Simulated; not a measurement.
# Gaps and forces of random alloy of the monolayer 2H MoS2-WS2 line, x = 0.64 (75 atoms) up the ladder of functionals, part 3 of 3

What does exact exchange change in random alloy of the monolayer 2H MoS2-WS2 line, x = 0.64 (75 atoms)?

Kohn-Sham DFT, PBE, PAW (set soft_2), plane waves.

The cell: 9 Mo, 50 S and 16 W. The host structure and its lattice constant were typed by rule, without a check against the phase diagram. The Brillouin zone is sampled at Γ only, in a cell whose shortest periodic width is 14 Å. Spin–orbit coupling is left out.

So far. Step 7 (Functional PBEsol): Forces differ from the reference by 177 meV/Å r.m.s., 45 % of their size. Step 8 (Other settings): Forces differ from the reference by 142 meV/Å r.m.s., 36 % of their size; the gap by +0.13 eV. It took 2.2 min and 35 cycles; the reference's time can't be set against it, since the two runs asked for unlike analyses.

## Step 10: What the reference run shows

With the settings judged, the reference run is read for its physics.

Length of the force by element:

| element | coordination | atoms | mean length of the force (eV/Å) | spread | least | most |
| --- | --- | --- | --- | --- | --- | --- |
| Mo | all | 9 | 0.745 | 0.259 | 0.371 | 1.14 |
| S | all | 50 | 0.463 | 0.198 | 0.159 | 1.05 |
| W | all | 16 | 0.960 | 0.261 | 0.584 | 1.57 |

Löwdin charges by element (they lack the spilled electrons, 0.075 e an atom on average):

| element | coordination | atoms | mean charge (e) | spread | least | most |
| --- | --- | --- | --- | --- | --- | --- |
| Mo | all | 9 | 0.286 | 0.0086 | 0.274 | 0.299 |
| S | all | 50 | -0.0993 | 0.0152 | -0.135 | -0.0591 |
| W | all | 16 | 0.501 | 0.0082 | 0.488 | 0.516 |

Density of states as counts of states in windows of 1 eV (from the Fermi level), total and the larger projections:

| from (eV) | to (eV) | total | S p | W d | Mo d | S s |
| --- | --- | --- | --- | --- | --- | --- |
| -18 | -15 | 0.0 | 0.0 | 0.0 | 0.0 | 0.0 |
| -15 | -14 | 4.6 | 0.2 | 0.0 | 0.0 | 2.7 |
| -14 | -13 | 16.4 | 0.7 | 0.3 | 0.1 | 11.2 |
| -13 | -12 | 78.7 | 2.0 | 6.5 | 3.5 | 63.7 |
| -12 | -11 | 0.3 | 0.0 | 0.0 | 0.0 | 0.2 |
| -11 | -7 | 0.0 | 0.0 | 0.0 | 0.0 | 0.0 |
| -7 | -6 | 6.5 | 3.8 | 1.1 | 0.6 | 0.4 |
| -6 | -5 | 55.5 | 33.2 | 11.2 | 5.7 | 1.5 |
| -5 | -4 | 59.4 | 36.9 | 10.2 | 5.7 | 3.9 |
| -4 | -3 | 65.2 | 41.2 | 12.5 | 7.6 | 1.8 |
| -3 | -2 | 62.3 | 38.7 | 12.9 | 8.0 | 1.2 |
| -2 | -1 | 58.6 | 45.3 | 6.1 | 4.3 | 1.1 |
| -1 | 0 | 42.1 | 11.5 | 17.6 | 11.0 | 0.6 |
| 0 | 1 | 0.5 | 0.2 | 0.2 | 0.1 | 0.0 |
| 1 | 2 | 5.3 | 1.8 | 1.0 | 2.1 | 0.1 |
| 2 | 3 | 94.7 | 29.2 | 35.2 | 23.8 | 1.5 |

The curve was stored every 0.10 eV, coarse against its broadening of 0.08 eV, so these counts are rough.

With fixed occupations the program's Fermi level is the highest filled level; weight inside the gap is the broadening of levels at its edges.

The stored curve holds about 450 of the 650 electrons; the rest, give or take the few that broadening carries across the Fermi level, lie in deeper levels below its range.

The levels nearest the highest filled one (over half full), pooled over k-points and spins:

| level less the highest filled one (eV) | occupation |
| --- | --- |
| -0.270 | 2 |
| -0.257 | 2 |
| -0.229 | 2 |
| -0.225 | 2 |
| -0.200 | 2 |
| 0 | 2 |
| 1.98 | 0 |
| 2.03 | 0 |
| 2.06 | 0 |
| 2.06 | 0 |
| 2.08 | 0 |
| 2.11 | 0 |

Planar average of the electrostatic potential energy along the normal, with the Fermi level as zero, after a running mean with a triangular window 4 Å wide at its base:

| height (Å) | potential energy (eV) |
| --- | --- |
| 0.0 | 5.83 |
| 0.6 | 5.83 |
| 1.0 | 5.83 |
| 1.6 | 5.83 |
| 2.1 | 5.83 |
| 2.7 | 5.83 |
| 3.1 | 5.83 |
| 3.7 | 5.83 |
| 4.1 | 5.82 |
| 4.7 | 5.75 |
| 5.2 | 5.53 |
| 5.8 | 4.48 |
| 6.4 | 2.37 |
| 6.8 | 0.16 |
| 7.4 | -3.57 |
| 7.8 | -6.36 |
| 8.4 | -9.23 |
| 8.9 | -10.70 |
| 9.5 | -10.99 |
| 9.9 | -9.82 |
| 10.5 | -7.21 |
| 11.0 | -4.57 |
| 11.5 | -0.73 |
| 12.0 | 1.68 |
| 12.6 | 4.03 |
| 13.2 | 5.36 |
| 13.6 | 5.71 |
| 14.2 | 5.81 |
| 14.7 | 5.83 |
| 15.2 | 5.83 |
| 15.7 | 5.83 |
| 16.3 | 5.83 |
| 16.7 | 5.83 |
| 17.3 | 5.83 |
| 17.8 | 5.83 |
| 18.4 | 5.83 |

Electrostatic potential energy in the ca plane at fractional y = 0.000, with atoms of Mo and W within 0.2 Å of it. With pseudopotentials it is smooth inside the atoms' cores, unlike the true potential.

Ten even steps from '0' (-39 eV) to '9' (5 eV), each cell a mean:
```
99999999999999999997300168999999999999999999
99999999999999999888766787899999999999999999
99999999999999999877888887789999999999999999
99999999999999999988522478999999999999999999
99999999999999999997100048999999999999999999
99999999999999999997300168999999999999999999
99999999999999999878877787789999999999999999
99999999999999999878887887789999999999999999
99999999999999999988411378999999999999999999
99999999999999999997100058999999999999999999
99999999999999999988411378999999999999999999
99999999999999999877888887789999999999999999
99999999999999999878766787899999999999999999
99999999999999999997300168999999999999999999
99999999999999999997100048999999999999999999
99999999999999999988633478899999999999999999
99999999999999999767888887789999999999999999
99999999999999999888765688899999999999999999
99999999999999999997300058999999999999999999
99999999999999999997200048999999999999999999
99999999999999999888754578899999999999999999
99999999999999999767888887789999999999999999
99999999999999999988633578899999999999999999
99999999999999999997100058999999999999999999
```
Columns run along c (18.5 Å; values clipped at the 3rd and 97th percentile), rows up along a (15.9 Å). Atoms in or near the plane, at fractional coordinates: Mo at (0.50, 0.00), Mo at (0.50, 0.20), W at (0.50, 0.40), Mo at (0.50, 0.60), W at (0.50, 0.80).

Valence density in the ca plane at fractional y = 0.000, with atoms of Mo and W within 0.2 Å of it. It is the smooth field of the valence electrons, not physical close to the nuclei.

Ten steps, logarithmic in the rise over the least value, from '0' (0.0 e/Å³) to '9' (6.4 e/Å³), each cell a mean:
```
00000000000000001234699853210000000000000000
00000000000000012344444444431000000000000000
00000000000000012444433344432000000000000000
00000000000000001234577643321000000000000000
00000000000000000124799863210000000000000000
00000000000000001234688753211000000000000000
00000000000000012344444444431000000000000000
00000000000000012344433344431000000000000000
00000000000000001234688743221000000000000000
00000000000000000124899853210000000000000000
00000000000000001234578643321000000000000000
00000000000000012444433344431000000000000000
00000000000000012344444444431000000000000000
00000000000000001234689753210000000000000000
00000000000000001124799853210000000000000000
00000000000000002344567544321000000000000000
00000000000000013454433344432000000000000000
00000000000000012344455444321000000000000000
00000000000000001224699853210000000000000000
00000000000000001224799863210000000000000000
00000000000000012344456544321000000000000000
00000000000000012444433344431000000000000000
00000000000000002344567544321000000000000000
00000000000000001124799853210000000000000000
```
Columns run along c (18.5 Å), rows up along a (15.9 Å). Atoms in or near the plane, at fractional coordinates: Mo at (0.50, 0.00), Mo at (0.50, 0.20), W at (0.50, 0.40), Mo at (0.50, 0.60), W at (0.50, 0.80).

Mean Löwdin charges: Mo +0.29, S -0.10, W +0.50 e (they miss 0.86 % of the electrons, so they add up to more than the cell's charge). The potential stands 5.83 eV above the highest filled level over the upper face and 5.83 eV under the lower one, a reading of the ionisation potential at this level on the run's k-points.

## Step 11: Local order

These statistics describe the geometry on which the runs were made.

Normalised to the volume that the atoms fill. Pair distribution functions g(r), in bins of 0.2 Å:

| r (Å) | total | S-S | S-W | S-Mo | W-W | W-Mo | Mo-Mo |
| --- | --- | --- | --- | --- | --- | --- | --- |
| 2.30 | 1.23 | 0.00 | 2.71 | 2.86 | 0.00 | 0.00 | 0.00 |
| 2.50 | 2.92 | 0.00 | 6.60 | 6.50 | 0.00 | 0.00 | 0.00 |
| 2.70 | 0.00 | 0.00 | 0.00 | 0.00 | 0.00 | 0.00 | 0.00 |
| 2.90 | 0.00 | 0.00 | 0.00 | 0.00 | 0.00 | 0.00 | 0.00 |
| 3.10 | 3.24 | 5.09 | 0.00 | 0.00 | 8.50 | 9.10 | 8.95 |
| 3.30 | 0.76 | 1.22 | 0.00 | 0.00 | 1.71 | 2.73 | 0.00 |
| 3.50 | 0.00 | 0.00 | 0.00 | 0.00 | 0.00 | 0.00 | 0.00 |
| 3.70 | 0.00 | 0.00 | 0.00 | 0.00 | 0.00 | 0.00 | 0.00 |
| 3.90 | 0.88 | 0.00 | 1.95 | 2.05 | 0.00 | 0.00 | 0.00 |
| 4.10 | 0.64 | 0.00 | 1.47 | 1.37 | 0.00 | 0.00 | 0.00 |
| 4.30 | 0.01 | 0.02 | 0.00 | 0.00 | 0.00 | 0.00 | 0.00 |
| 4.50 | 1.20 | 2.71 | 0.00 | 0.00 | 0.00 | 0.00 | 0.00 |
| 4.70 | 0.00 | 0.00 | 0.00 | 0.00 | 0.00 | 0.00 | 0.00 |
| 4.90 | 0.00 | 0.00 | 0.00 | 0.00 | 0.00 | 0.00 | 0.00 |
| 5.10 | 1.86 | 0.00 | 4.19 | 4.18 | 0.00 | 0.00 | 0.00 |
| 5.30 | 0.00 | 0.00 | 0.00 | 0.00 | 0.00 | 0.00 | 0.00 |
| 5.50 | 1.20 | 1.79 | 0.00 | 0.00 | 3.16 | 4.37 | 2.22 |
| 5.70 | 0.00 | 0.00 | 0.00 | 0.00 | 0.00 | 0.00 | 0.00 |
| 5.90 | 0.00 | 0.00 | 0.00 | 0.00 | 0.00 | 0.00 | 0.00 |
| 6.10 | 0.00 | 0.00 | 0.00 | 0.00 | 0.00 | 0.00 | 0.00 |
| 6.30 | 1.43 | 2.59 | 0.00 | 0.00 | 2.63 | 2.19 | 3.05 |
| 6.50 | 0.07 | 0.11 | 0.00 | 0.00 | 0.26 | 0.15 | 0.27 |
| 6.70 | 0.45 | 0.00 | 1.09 | 0.90 | 0.00 | 0.00 | 0.00 |
| 6.90 | 0.59 | 0.00 | 1.26 | 1.45 | 0.00 | 0.00 | 0.00 |
| 7.10 | 0.48 | 1.09 | 0.00 | 0.00 | 0.00 | 0.00 | 0.00 |
| 7.30 | 0.00 | 0.00 | 0.00 | 0.00 | 0.00 | 0.00 | 0.00 |
| 7.50 | 0.43 | 0.00 | 0.97 | 0.97 | 0.00 | 0.00 | 0.00 |
| 7.70 | 0.00 | 0.00 | 0.00 | 0.00 | 0.00 | 0.00 | 0.00 |

Bonds by pair of elements; cutoffs follow the first minimum of g(r), held within bounds set by covalent radii, and pairs that aren't listed don't count as bonded:

| pair A-B | cutoff (Å) | bonds | mean length (Å) | spread (Å) | shortest (Å) | B about A | A about B |
| --- | --- | --- | --- | --- | --- | --- | --- |
| S-W | 3.12 | 96 | 2.42 | 0.027 | 2.35 | 1.92 | 6 |
| S-Mo | 3.03 | 54 | 2.41 | 0.023 | 2.37 | 1.08 | 6 |

How many atoms have how many bonded neighbours:

| element | mean | 3 | 6 |
| --- | --- | --- | --- |
| Mo | 6 | 0 | 9 |
| S | 3 | 50 | 0 |
| W | 6 | 0 | 16 |

For some of the pairs, g(r) has its first main peak near 3.17 Å (S-S), 2.42 Å (S-W), 2.41 Å (S-Mo), 3.18 Å (W-W), 3.18 Å (W-Mo) and 3.17 Å (Mo-Mo). Counting bonds as in the table, all Mo atoms have 6, all S atoms have 3 and all W atoms have 6 bonded neighbours.

The surroundings of S74, picked at random, nearest first, numbered as they follow in the input and with coordinates relative to it.

| atom | x | y | z | distance (Å) | bonds | Löwdin charge (e) | Fx | Fy | Fz (eV/Å) |
| --- | --- | --- | --- | --- | --- | --- | --- | --- | --- |
| S74 | 0.00 | 0.00 | 0.00 | 0.00 | 3 | -0.09 | -0.05 | -0.26 | 0.24 |
| W13 | 1.57 | -0.95 | -1.55 | 2.39 | 6 | 0.51 | 0.54 | -0.20 | -0.76 |
| Mo1 | 0.03 | 1.79 | -1.59 | 2.39 | 6 | 0.28 | -0.64 | 0.29 | -0.35 |
| W73 | -1.58 | -0.96 | -1.55 | 2.41 | 6 | 0.50 | 0.00 | 0.45 | -1.08 |
| S62 | -1.57 | 2.72 | -0.02 | 3.14 | 3 | -0.12 | -0.25 | 0.22 | -0.25 |
| S2 | 1.57 | 2.74 | -0.06 | 3.16 | 3 | -0.06 | 0.13 | -0.03 | 1.04 |
| S75 | 0.03 | -0.03 | -3.17 | 3.17 | 3 | -0.11 | -0.32 | -0.26 | 0.43 |
| S59 | -3.18 | -0.04 | 0.02 | 3.18 | 3 | -0.11 | 0.08 | 0.21 | -0.12 |
| S14 | 3.19 | -0.04 | -0.03 | 3.19 | 3 | -0.08 | -0.24 | -0.05 | 0.64 |
| S56 | -1.60 | -2.77 | -0.01 | 3.19 | 3 | -0.09 | -0.09 | -0.30 | 0.38 |
| S71 | 1.58 | -2.81 | 0.01 | 3.23 | 3 | -0.11 | -0.03 | 0.26 | 0.14 |

The column of bonds counts only the pairs S-W within 3.12 Å, S-Mo within 3.03 Å; other neighbours, such as metal atoms beside each other in a compound, aren't counted, and periodic images can show an atom twice.

## Step 12: Results

| Item | Value |
| --- | --- |
| free energy per atom | -3412.3703 eV/atom |
| r.m.s. force component | 0.3893 eV/Å |
| gap (highest filled to lowest empty level) | 1.979 eV |
| potential in mid-vacuum, over the Fermi level | 5.83 eV |
| wall time of the 7 DFT runs | 20 min |

In order of size, the gap is 1.97 eV (LDA), 1.97 eV (PBEsol), 1.98 eV (PBE), 2.10 eV (r2SCAN), 2.59 eV (HSE06) and 3.29 eV (PBE0). Among the changes of functional, dispersion, potentials or spin set against this reference that can be judged, functional LDA moves the forces most, by 301 meV/Å r.m.s. (77 %). Left aside here: hamiltonian.hubbard.double_counting = "fll", hamiltonian.hubbard.sites = [{"species": "Mo", "l": "d", "u_eff": 4.0}], hamiltonian.xc = "r2scan" and scf.mixing.preconditioner = "kerker_dos" (142 meV/Å). The gap changes by +0.61 eV with HSE06.

Between filled and empty levels lie 1.98 eV at Γ alone; the mesh holds the band edges only if they fold onto it, so the gap at this level can be narrower or closed, and states at the surface or the caps may set it. The potential stands 5.83 eV above the highest filled level over the upper face and 5.83 eV under the lower one, a reading of the ionisation potential at this level on the run's k-points. Counting bonds as in the table, all Mo atoms have 6, all S atoms have 3 and all W atoms have 6 bonded neighbours.

What to keep in mind: The geometry was built by rule, was displaced at random and isn't relaxed at this level: its force components are 0.39 eV/Å r.m.s.

Measured cost of this study's runs, whether or not they are used above (SCF and DOS, Mo9W16S50, 75 atoms, k-mesh 1×1×1), all on 8 threads of AMD EPYC 7B13 (Zen 3), shared host:

| level | cutoff | wall time |
| --- | --- | --- |
| PBE | 420 eV | 31 s |
| HSE06 | 420 eV | 7.3 min |
| r2SCAN | 500 eV | 76 s |
| LDA | 420 eV | 29 s |
| PBE0 | 420 eV | 7.6 min |
| PBEsol | 420 eV | 28 s |
| r2SCAN+U | 500 eV | 2.2 min |

[Logs are printed without paths, hosts, clocks, repeated set-up lines and the standing remarks that a program may print on its own settings, such as how far it seeks lower states.]

[Hosts, paths, dates, database ids (printed as entryN), source tags and the programs' standing remarks are cut or masked in the printed files.]
